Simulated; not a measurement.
# Phonons of LiW2 in the C11b ordering

Question: is the lattice of LiW2 in the C11b ordering stable, and if so, what are its coupling constant and resistivity?

Main program and level: unnamed code; DFT PBE, scalar-relativistic, plane waves, PAW.

The structure was built from a prototype and need not be the compound's stable phase.

### 1. Starting point

Symmetry: I4/mmm, No. 139, tetragonal system. The conventional cell has a = 3.277 Å, b = 3.277 Å, c = 9.832 Å, α = 90.00°, β = 90.00°, γ = 90.00°. Nearest to Li lie 8 W at 2.84 Å. Nearest to W lie 4 Li at 2.84 Å and 4 W at 2.84 Å. Farther neighbours are not listed.

Coordinates:

```cif
data_structure
_symmetry_space_group_name_H-M 'I4/mmm'
_symmetry_Int_Tables_number 139
_cell_length_a 3.2775
_cell_length_b 3.2775
_cell_length_c 9.8324
_cell_angle_alpha 90.000
_cell_angle_beta 90.000
_cell_angle_gamma 90.000
_cell_volume 105.62
loop_
_atom_site_label
_atom_site_type_symbol
_atom_site_symmetry_multiplicity
_atom_site_Wyckoff_symbol
_atom_site_fract_x
_atom_site_fract_y
_atom_site_fract_z
_atom_site_occupancy
Li1 Li 2 a 0.00000 0.00000 0.00000 1
W1 W 4 e 0.00000 0.00000 0.33333 1
```

### 2. Rough relaxation

Large forces or a large pressure at the start call for a first relaxation with loose thresholds.

input.yaml reads:

```yaml
crystal:
  lattice:
    - [3.27747, 0.0, 0.0]
    - [0.0, 3.27747, 0.0]
    - [1.63873, 1.63873, 4.9162]
  atoms:
    - { symbol: Li, position: [0.0, 0.0, 0.0] }
    - { symbol: W, position: [0.66666667, 0.66666667, 0.66666667] }
    - { symbol: W, position: [0.33333333, 0.33333333, 0.33333333] }
kpoints:
  mp_grid: { grid: [6, 6, 6] }
hamiltonian:
  xc: pbe
scf:
  occupations: { method: gaussian, width: 0.1 }
output:
  forces: true
  stress: true
  eigenvalues: true
relax:
  adjacent_minimum: "off"
  f_tol: 0.05
  max_steps: 80
  cell: { stress_tol: 0.5 }
```

Launch:

```sh
> dft run input.yaml --threads 4 --pin off --max-ram 8192MiB --backend cpu --events-out ev --progress --plain --runs-dir out
```

Numbers of over 12 decimals in the logs are rounded to 6 here.

The log of the run:

```text
The last accepted step is kept in <dir> (removed where the run ends without a failure and the disk answers)
Engine: dft, x86_64-unknown-linux-gnu
Pseudopotentials: kind: paw
Pseudopotential: Li, paw, valence charge 3, recommended cutoff 420 eV (normal), Li.paw
Pseudopotential: W, paw, valence charge 14, recommended cutoff 420 eV (normal), W.paw
Functional definition: PBE
  parameter kappa = 0.804
  parameter beta = 0.066725
  exchange = pbe_x(kappa = kappa, mu = beta*pi^2/3)
  correlation = pbe_c(beta = beta)
Crystal: 3 atoms, lattice volume = 52.809 Å³
Basis set: ecut = 420 eV, 997 PW (Γ), exchange–correlation on 48×48×80 points (8 copies of the dense FFT grid, shifted against one another)
Bands: 20, of which v1, the nominal top of the filled ones, is band 16 counted from 1 (15 counted from 0)
Symmetry: 16 space group operations
Space group: I4/mmm (ITA 139), of the structure as read, at distance tolerance 3.8e-5 Å
k-points: 30 of 216
Non-local potential: Li, projectors of the file, l = 0: 3, l = 1: 2, l = 2: 1
Non-local potential: W, projectors of the file, l = 0: 3, l = 1: 2, l = 2: 2, l = 3: 1
PAW form: soft (Blöchl's): semilocal exchange-correlation on the pseudo side does not see the compensation charge
PAW one-centre angular grid: Li, 110 points (default); XC on 64 Gauss nodes
PAW one-centre angular grid: W, 590 points (default); XC on 64 Gauss nodes
Initial density: superposition of atomic densities (neutral atoms: chi_scale 0, normalization atom), corrected by the library's trained network
Initial wavefunctions: pseudopotential atomic-orbital guess
Functional: x = pbe(κ = 0.804, μ = 0.219515), c = pbe(β = 0.066725)
SCF iter   1: F=—  HF=-20971.476961 eV  |F-HF|=—  |Δ(HF+E_count)|=         —  Δρ=8.86e-3  dr2=3.64e-2  ethr=1.77e-3  ⟨swp⟩=4.9  Hψ=2309  notcnv=0
preconditioner: auto → Kerker (q_TF=auto, 2.497 Å⁻¹)  [metal: Δε(μ)=0.001 eV  Ē_g=3.899 eV  σ=0.100 eV  W_gap=0.01  n_scr=10 (ndim 8)  ℏωp=18.4 eV  f_vac=0.000  D(μ)=5.58/eV (n_scr^D=78)]
SCF iter   2: F=—  HF=-20971.474215 eV  |F-HF|=—  |Δ(HF+E_count)|=   2.75e-3  Δρ=5.33e-3  dr2=1.51e-2  ethr=1.17e-4  ⟨swp⟩=1.0  Hψ=840  notcnv=0
SCF iter   3: F=—  HF=-20971.471312 eV  |F-HF|=—  |Δ(HF+E_count)|=   2.90e-3  Δρ=7.33e-4  dr2=3.43e-4  ethr=4.86e-5  ⟨swp⟩=2.0  Hψ=759  notcnv=0
SCF iter   4: F=—  HF=-20971.471246 eV  |F-HF|=—  |Δ(HF+E_count)|=   6.65e-5  Δρ=1.87e-4  dr2=1.97e-5  ethr=1.11e-6  ⟨swp⟩=2.1  Hψ=774  notcnv=0
SCF iter   5: F=—  HF=-20971.471234 eV  |F-HF|=—  |Δ(HF+E_count)|=   1.14e-5  Δρ=4.35e-5  dr2=1.24e-6  ethr=6.34e-8  ⟨swp⟩=2.4  Hψ=927  notcnv=0
SCF iter   6: F=-20971.471234 eV  HF=-20971.471234 eV  |F-HF|=4.74e-9  |Δ(HF+E_count)|=   1.49e-7  Δρ=1.09e-5  dr2=5.42e-8  ethr=3.23e-10  ⟨swp⟩=5.8  Hψ=2575  notcnv=0
SCF 1 converged in 6 iterations: F = -20971.471234 eV  dr2 = 5.42e-8
  greatest PAW one-centre occupation: 1.000 electrons in one spin orbital (limit 2), on the Li atom at site 0 (counted from 0), in its partial waves of l = 0
relax step   1: F+E_penalty+E_count = -20971.47123419 eV  Δ(F+E_penalty+E_count) = +0.000e0 eV  max|allowed force component| = 2.287e0 eV/Å  Δτ_max = 0.0000 Å  P = -21.902 GPa  Ω = 52.809 Å³  (6 SCF iters, dr2 threshold 1.00e-7 eV, accepted)
Crystal: 3 atoms, lattice volume = 48.046 Å³
Basis set: ecut = 420 eV, 955 PW (Γ), exchange–correlation on 48×48×80 points (8 copies of the dense FFT grid, shifted against one another)
Initial density: handed on by an earlier stage of this run
Initial wavefunctions: those handed on with the density
iter 1 solved again at ethr=1.14e-3 eV; its pass at ethr=3.10e-3 eV (dr2=3.54e-1 eV) is discarded
SCF iter   1: F=—  HF=-20972.428371 eV  |F-HF|=—  |Δ(HF+E_count)|=         —  Δρ=1.76e-2  dr2=3.54e-1  ethr=1.14e-3  ⟨swp⟩=1.0  Hψ=3303  notcnv=0
preconditioner: auto → Kerker (q_TF=auto, 2.536 Å⁻¹)  [metal: Δε(μ)=0.017 eV  Ē_g=4.706 eV  σ=0.100 eV  W_gap=0.10  n_scr=10 (ndim 8)  ℏωp=19.3 eV  f_vac=0.000  D(μ)=5.98/eV (n_scr^D=78)]
SCF iter   2: F=—  HF=-20972.382453 eV  |F-HF|=—  |Δ(HF+E_count)|=   4.59e-2  Δρ=1.02e-2  dr2=1.26e-1  ethr=1.14e-3  ⟨swp⟩=1.5  Hψ=617  notcnv=0
SCF iter   3: F=—  HF=-20972.356748 eV  |F-HF|=—  |Δ(HF+E_count)|=   2.57e-2  Δρ=1.50e-3  dr2=1.83e-3  ethr=4.07e-4  ⟨swp⟩=2.0  Hψ=880  notcnv=0
SCF iter   4: F=—  HF=-20972.356350 eV  |F-HF|=—  |Δ(HF+E_count)|=   3.98e-4  Δρ=3.94e-4  dr2=9.76e-5  ethr=5.90e-6  ⟨swp⟩=2.0  Hψ=841  notcnv=0
SCF iter   5: F=—  HF=-20972.356335 eV  |F-HF|=—  |Δ(HF+E_count)|=   1.49e-5  Δρ=8.43e-5  dr2=4.28e-6  ethr=3.15e-7  ⟨swp⟩=2.0  Hψ=812  notcnv=0
SCF iter   6: F=-20972.356334 eV  HF=-20972.356334 eV  |F-HF|=1.80e-8  |Δ(HF+E_count)|=   6.61e-7  Δρ=2.10e-5  dr2=2.07e-7  ethr=9.68e-10  ⟨swp⟩=6.7  Hψ=2714  notcnv=0
SCF 2 converged in 6 iterations: F = -20972.356334 eV  dr2 = 2.07e-7
relax step   2: F+E_penalty+E_count = -20972.35633401 eV  Δ(F+E_penalty+E_count) = -8.851e-1 eV  max|allowed force component| = 4.079e-1 eV/Å  Δτ_max = 0.1233 Å  P = -2.599 GPa  Ω = 48.046 Å³  energy of the carried Pulay correction = +1.058e-3 eV  (6 SCF iters, dr2 threshold 3.00e-7 eV, accepted)
Crystal: 3 atoms, lattice volume = 47.770 Å³
iter 1 solved again at ethr=4.92e-5 eV; its pass at ethr=3.10e-3 eV (dr2=1.53e-2 eV) is discarded
SCF iter   1: F=—  HF=-20972.504358 eV  |F-HF|=—  |Δ(HF+E_count)|=         —  Δρ=8.36e-3  dr2=1.53e-2  ethr=4.92e-5  ⟨swp⟩=1.0  Hψ=3758  notcnv=0
preconditioner: auto → Kerker (q_TF=auto, 2.539 Å⁻¹)  [metal: Δε(μ)=0.003 eV  Ē_g=4.779 eV  σ=0.100 eV  W_gap=0.02  n_scr=10 (ndim 8)  ℏωp=19.4 eV  f_vac=0.000  D(μ)=4.77/eV (n_scr^D=60)]
SCF iter   2: F=—  HF=-20972.503617 eV  |F-HF|=—  |Δ(HF+E_count)|=   7.42e-4  Δρ=4.93e-3  dr2=6.43e-3  ethr=4.92e-5  ⟨swp⟩=1.0  Hψ=600  notcnv=0
SCF iter   3: F=—  HF=-20972.503125 eV  |F-HF|=—  |Δ(HF+E_count)|=   4.92e-4  Δρ=6.21e-4  dr2=2.24e-4  ethr=2.07e-5  ⟨swp⟩=1.1  Hψ=602  notcnv=0
SCF iter   4: F=—  HF=-20972.503085 eV  |F-HF|=—  |Δ(HF+E_count)|=   4.00e-5  Δρ=1.36e-4  dr2=1.09e-5  ethr=7.23e-7  ⟨swp⟩=2.2  Hψ=763  notcnv=0
SCF iter   5: F=—  HF=-20972.503084 eV  |F-HF|=—  |Δ(HF+E_count)|=   1.02e-6  Δρ=2.79e-5  dr2=3.68e-7  ethr=3.52e-8  ⟨swp⟩=2.0  Hψ=786  notcnv=0
SCF iter   6: F=-20972.503084 eV  HF=-20972.503084 eV  |F-HF|=6.05e-9  |Δ(HF+E_count)|=   5.50e-9  Δρ=6.85e-6  dr2=2.78e-8  ethr=9.68e-10  ⟨swp⟩=4.5  Hψ=2119  notcnv=0
the search or the solves at the SCF's close seem to have found levels that the self-consistency loop had missed (the run counts 2). By its estimate they hold under 1e-12 electrons; where the run keeps them, the occupations were computed again with them
SCF 3 converged in 6 iterations: F = -20972.503084 eV  dr2 = 2.78e-8
relax step   3: F+E_penalty+E_count = -20972.50308380 eV  Δ(F+E_penalty+E_count) = -1.467e-1 eV  max|allowed force component| = 5.485e-1 eV/Å  Δτ_max = 0.0349 Å  P = -1.637 GPa  Ω = 47.770 Å³  energy of the carried Pulay correction = +1.122e-3 eV  (6 SCF iters, dr2 threshold 3.00e-7 eV, accepted)
[...]
relax step   4: F+E_penalty+E_count = -20972.62058149 eV  Δ(F+E_penalty+E_count) = -1.175e-1 eV  max|allowed force component| = 5.271e-1 eV/Å  Δτ_max = 0.0621 Å  P = -1.420 GPa  Ω = 45.938 Å³  energy of the carried Pulay correction = +1.559e-3 eV  (6 SCF iters, dr2 threshold 3.00e-7 eV, accepted)
[...]
relax step   5: F+E_penalty+E_count = -20972.64574330 eV  Δ(F+E_penalty+E_count) = -2.516e-2 eV  max|allowed force component| = 1.741e-1 eV/Å  Δτ_max = 0.0952 Å  P = +4.484 GPa  Ω = 43.369 Å³  energy of the carried Pulay correction = +2.199e-3 eV  (6 SCF iters, dr2 threshold 3.00e-7 eV, accepted)
[...]
relax step   6: F+E_penalty+E_count = -20972.67338493 eV  Δ(F+E_penalty+E_count) = -2.764e-2 eV  max|allowed force component| = 1.584e-2 eV/Å  Δτ_max = 0.0161 Å  P = +0.437 GPa  Ω = 44.375 Å³  energy of the carried Pulay correction = +1.945e-3 eV  (6 SCF iters, dr2 threshold 3.00e-7 eV, accepted)
[...]
relax step   7: F+E_penalty+E_count = -20972.67462372 eV  Δ(F+E_penalty+E_count) = -1.239e-3 eV  max|allowed force component| = 3.296e-3 eV/Å  Δτ_max = 0.0039 Å  P = -0.130 GPa  Ω = 44.534 Å³  energy of the carried Pulay correction = +1.905e-3 eV  (6 SCF iters, dr2 threshold 3.00e-7 eV, accepted)
Basis set: ecut = 420 eV, 881 PW (Γ), exchange–correlation on 48×48×64 points (8 copies of the dense FFT grid, shifted against one another)
Initial wavefunctions: pseudopotential atomic-orbital guess (no wavefunctions were taken with the density)
iter 1 solved again at ethr=4.85e-8 eV; its pass at ethr=3.10e-3 eV (dr2=1.50e-5 eV) is discarded
SCF iter   1: F=—  HF=-20972.673606 eV  |F-HF|=—  |Δ(HF+E_count)|=         —  Δρ=2.67e-4  dr2=3.85e-6  ethr=4.85e-8  ⟨swp⟩=3.1  Hψ=4049  notcnv=0
preconditioner: auto → Kerker (q_TF=auto, 2.568 Å⁻¹)  [metal: Δε(μ)=0.006 eV  Ē_g=4.871 eV  σ=0.100 eV  W_gap=0.03  n_scr=10 (ndim 8)  ℏωp=20.1 eV  f_vac=0.000  D(μ)=4.43/eV (n_scr^D=52)]
SCF iter   2: F=—  HF=-20972.673594 eV  |F-HF|=—  |Δ(HF+E_count)|=   1.25e-5  Δρ=1.42e-4  dr2=1.07e-6  ethr=1.24e-8  ⟨swp⟩=1.0  Hψ=600  notcnv=0
SCF iter   3: F=—  HF=-20972.673601 eV  |F-HF|=—  |Δ(HF+E_count)|=   6.85e-6  Δρ=5.81e-6  dr2=6.19e-9  ethr=3.45e-9  ⟨swp⟩=3.0  Hψ=1087  notcnv=0
iter 4 did not close the SCF: its close was put off for the readings that it lacked (scf_convergence_deferred on its scf_iter line)
SCF iter   4: F=-20972.673601 eV  HF=-20972.673601 eV  |F-HF|=7.64e-11  |Δ(HF+E_count)|=  6.55e-10  Δρ=6.58e-7  dr2=1.70e-10  ethr=2.00e-11  ⟨swp⟩=2.0  Hψ=787  notcnv=0
iter 5 did not close the SCF: its close was put off for the readings that it lacked (scf_convergence_deferred on its scf_iter line)
SCF iter   5: F=-20972.673601 eV  HF=-20972.673601 eV  |F-HF|=3.64e-12  |Δ(HF+E_count)|=  2.91e-11  Δρ=1.51e-7  dr2=1.25e-11  ethr=1.00e-12  ⟨swp⟩=1.7  Hψ=801  notcnv=0
SCF iter   6: F=-20972.673601 eV  HF=-20972.673601 eV  |F-HF|=3.64e-12  |Δ(HF+E_count)|=  7.28e-12  Δρ=3.88e-8  dr2=8.48e-13  ethr=1.00e-12  ⟨swp⟩=1.5  Hψ=1347  notcnv=0
SCF 8 converged in 6 iterations: F = -20972.673601 eV  dr2 = 8.48e-13
relax step   8: F+E_penalty+E_count = -20972.67360084 eV  Δ(F+E_penalty+E_count) = +1.023e-3 eV  max|allowed force component| = 3.126e-3 eV/Å  Δτ_max = 0.0000 Å  P = -0.139 GPa  Ω = 44.534 Å³  stress off target by 2.27e-1 GPa  SCF on the basis re-selected at this cell (its energy is not comparable with the rows above)  (6 SCF iters)
basis re-selected at this cell: Δ(F+E_penalty+E_count) = +1.023e-3 eV, ΔP = -0.010 GPa vs the last step (what re-selecting the basis moved, of the pressure what is left beyond the Pulay correction that the steps carried, after the strain that the cell walked since its last selection, with what the two solves' SCF thresholds leave and, on support functions, any second-order correction that the steps lacked; it is no measure of the basis error at this ecutwfc). The dense FFT grid was sized anew with the basis: this SCF ran on 24×24×32 points, the steps before it on 24×24×40, so part of this shift can come from that change (see relax.cell in the input reference). [rest of the remark cut]
SCF converged after 6 iterations
Free energy (F): -20972.673601 eV
Harris-Foulkes:  -20972.673601 eV  (|F-HF|=3.64e-12)
Internal energy: -20972.651427 eV  (E = F + TS)
E sigma→0 (E₀):  -20972.662514 eV
Entropy (-TS):   -0.022174 eV (-7.391 meV/atom)
Fermi energy:    16.331242 eV
--- Per-component energies (eV) ---
  E_band       = -362.660143
  E_kinetic    = 920.150829
  E_local      = -1749.037683  (includes V_loc(G=0)·N_el)
  E_nonlocal   = -28.735507
  E_hartree    = 623.433679
  E_xc         = -542.779607
  E_vxc        = -489.096348  (∫ρ·V_xc dr)
  E_paw        = -17146.414760  (= ΣΔE_a)
  E_vpaw       = -262.808695  (= ΣTr[D̂ρ^β])
  E_aug_tail   = -0.000094  (compensation charges beyond the density's cutoff)
  E_ewald      = -3049.268285
  E_smearing   = -0.022174  (= −TS)
  E_closure    = 0.000000  (closes the sum)
  Σ components = -20972.673601   (vs F -20972.673601, Δ=0.00e0)
--- Forces (eV/Å), atoms counted from 1 ---
  atom   1  Li    -0.00000000     0.00000000     0.00000000
  atom   2  W      0.00000000     0.00000000    -0.00312630
  atom   3  W     -0.00000000    -0.00000000     0.00312630
  max |Σ_I F_I| component: 8.67e-19 eV/Å
--- Stress (GPa, compression-positive) ---
       -0.226572       0.000000      -0.000000
        0.000000      -0.226572      -0.000000
       -0.000000      -0.000000       0.035475
  P = ⅓ Tr σ = -0.1392 GPa (-1.392 kbar)
--- Band table (eV; the first three rows and the last of 30) ---
  k-point 0: bands = [... 12 lower, 15.4686, 15.6639, 16.4385, 16.4385, 16.7168, 17.0116, 17.0116, 20.7620]
  k-point 1: bands = [... 12 lower, 15.1956, 15.7142, 16.0785, 16.0785, 17.0206, 17.5850, 17.5850, 20.6405]
  k-point 2: bands = [... 12 lower, 14.3547, 15.7294, 15.7294, 15.8208, 17.6328, 18.5384, 18.5384, 20.3958]
  k-point 29: bands = [... 12 lower, 13.7440, 15.1492, 15.7680, 16.4797, 19.0729, 19.3098, 19.3821, 19.5219]
--- Relaxed structure (7 steps of the walk, 7 accepted, 1 SCFs on fresh bases) ---
  F+E_penalty+E_count = -20972.67360084 eV   max|allowed force component| = 3.126e-3 eV/Å   (the final SCF, on the basis selected at the relaxed cell)
  cell:  # Å, volume = 44.5339 Å³
    - [3.309252, -4.278792888277436e-13, 1.6828303949471753e-6]
    - [-4.278792888406746e-13, 3.309252, 1.6828303949726049e-6]
    - [1.654624, 1.654624, 4.066599]
  atoms:
    - { symbol: Li, position: [4.704777593284793e-19, 4.70478095840326e-19, -9.40956281125094e-19] }
    - { symbol: W, position: [0.668808, 0.668808, 0.662385] }
    - { symbol: W, position: [0.331192, 0.331192, 0.337615] }
```

Wall time 3.6 s (4 threads of Intel Xeon Platinum 8488C (Sapphire Rapids), shared host); peak memory 0.42 GiB; 12 s of CPU time.

The steps of the relaxation:

```
step  energy less that of the first step (eV)  largest force component (eV/Å)  pressure (GPa)  volume (Å³)
   1                                   0.0000                          2.2875          -21.90        52.81
   2                                  -0.8851                          0.4079           -2.60        48.05
   3                                  -1.0318                          0.5485           -1.64        47.77
   4                                  -1.1493                          0.5271           -1.42        45.94
   5                                  -1.1745                          0.1741            4.48        43.37
   6                                  -1.2022                          0.0158            0.44        44.37
   7                                  -1.2034                          0.0033           -0.13        44.53
  8*                                  -1.2024                          0.0031           -0.14        44.53
```

Relaxation steps marked * repeat the geometry before them on a plane-wave basis chosen anew for their cell, so energy and pressure can jump there.

Forces are held to the 16 operations that the run works with; a distortion that breaks them can't arise in this run.

```
     cell as run  before  after   change
           a (Å)   3.277  3.309   +1.0 %
           b (Å)   3.277  3.309   +1.0 %
           c (Å)   5.435  4.692  -13.7 %
           α (°)   72.45  69.35   -4.3 %
           β (°)   72.45  69.35   -4.3 %
volume (Å³/atom)   17.60  14.84  -15.7 %
```

The atoms that moved most (Å, as changes of fractional coordinates times the final cell):

```csv
atom,dx,dy,dz,length
W3,0.000,0.000,0.017,0.017
W2,0.000,0.000,-0.017,0.017
```

The relaxed structure:

```xyz
3
Lattice="3.3093 0.0000 0.0000 0.0000 3.3093 0.0000 1.6546 1.6546 4.0666" Properties=species:S:1:pos:R:3 pbc="T T T"
Li    0.0000    0.0000    0.0000
W     3.3093    3.3093    2.6937
W     1.6546    1.6546    1.3729
```

Numbers from this step:

```yaml
pressure: -0.1392 GPa
volume_per_atom: 14.84 Å³
metallic_on_mesh: yes
gap_on_the_k_mesh: 0 eV
```

The largest force is now 0.0031 eV/Å and the largest stress component 0.23 GPa.

### 3. Relaxation

Lattice constant and positions set the bands and the force constants, so the cell is relaxed first.

input.yaml, the sections that differ from step 2:

```yaml
crystal:
  lattice:
    - [3.3092523152, 0.0, 1.6828e-06]
    - [0.0, 3.3092523152, 1.6828e-06]
    - [1.6546240896, 1.6546240896, 4.0665994953]
  atoms:
    - { symbol: Li, position: [0.0, 0.0, 0.0] }
    - { symbol: W, position: [0.6688075057, 0.6688075057, 0.6623849887] }
    - { symbol: W, position: [0.3311924943, 0.3311924943, 0.3376150113] }
kpoints:
  mp_grid: { grid: [10, 10, 10] }
relax:
  adjacent_minimum: "off"
  f_tol: 0.005
  max_steps: 80
  cell: { stress_tol: 0.05 }
# hamiltonian, scf, output: as in step 2
```

The log of the run:

```text
[the first part of the log is left out]
  E_vxc        = -489.098554  (∫ρ·V_xc dr)
  E_paw        = -17146.390553  (= ΣΔE_a)
  E_vpaw       = -262.783669  (= ΣTr[D̂ρ^β])
  E_aug_tail   = -0.000084  (compensation charges beyond the density's cutoff)
  E_ewald      = -3045.891086
  E_smearing   = -0.022451  (= −TS)
  E_closure    = 0.000000  (closes the sum)
  Σ components = -20972.692455   (vs F -20972.692455, Δ=0.00e0)
--- Forces (eV/Å), atoms counted from 1 ---
  atom   1  Li     0.00000000     0.00000000     0.00000000
[...]
P = ⅓ Tr σ = -0.0059 GPa (-0.059 kbar)
--- Band table (eV; the first three rows and the last of 102) ---
[...]
--- Relaxed structure (4 steps of the walk, 4 accepted, 1 SCFs on fresh bases) ---
[...]
cell:  # Å, volume = 44.5648 Å³
    - [3.300955, -4.2680550052855074e-13, 1.6786127702870915e-6]
    - [-4.2680550052865964e-13, 3.300955, 1.6786127702873081e-6]
    - [1.650475, 1.650475, 4.089900]
  atoms:
    - { symbol: Li, position: [0, 0, 0] }
    - { symbol: W, position: [0.669515, 0.669515, 0.660971] }
    - { symbol: W, position: [0.330485, 0.330485, 0.339029] }
```

Elapsed: 4.9 s, on 4 threads; peak memory 0.47 GiB.

Step by step:

| step | energy less that of the first step (eV) | largest force component (eV/Å) | pressure (GPa) | volume (Å³) |
| --- | --- | --- | --- | --- |
| 1 | 0.0000 | 0.1046 | -0.16 | 44.53 |
| 2 | -0.0012 | 0.0624 | 0.55 | 44.46 |
| 3 | -0.0013 | 0.0233 | -0.34 | 44.64 |
| 4 | -0.0015 | 0.0012 | -0.01 | 44.56 |
| 5 | -0.0015 | 0.0012 | -0.01 | 44.56 |

The log counts 1 steps on a newly chosen plane-wave basis, not all of them marked here; energy and pressure can jump at such steps.

```
conventional cell, symmetrised  before  after  change
                         a (Å)   3.309  3.301  -0.3 %
                         b (Å)   3.309  3.301  -0.3 %
                         c (Å)   8.133  8.180  +0.6 %
              volume (Å³/atom)   14.84  14.85  +0.1 %
```

The relaxed structure:

```
Li W
1.0
     3.30095    0.00000    0.00000
     0.00000    3.30095    0.00000
     1.65048    1.65048    4.08990
Li W
1 2
Direct
  0.00000 0.00000 0.00000
  0.66951 0.66951 0.66097
  0.33049 0.33049 0.33903
```

This step gave:

```yaml
pressure: -0.005918 GPa
volume_per_atom: 14.85 Å³
```

The largest force is now 0.0012 eV/Å and the largest stress component 0.0075 GPa.

(Continued in part 2 of 3.)

[Logs are printed without paths, hosts, clocks, repeated set-up lines and the standing remarks that a program may print on its own settings, such as how far it seeks lower states.]

[Hosts, paths, dates, database ids (printed as entryN), source tags and the programs' standing remarks are cut or masked in the printed files.]
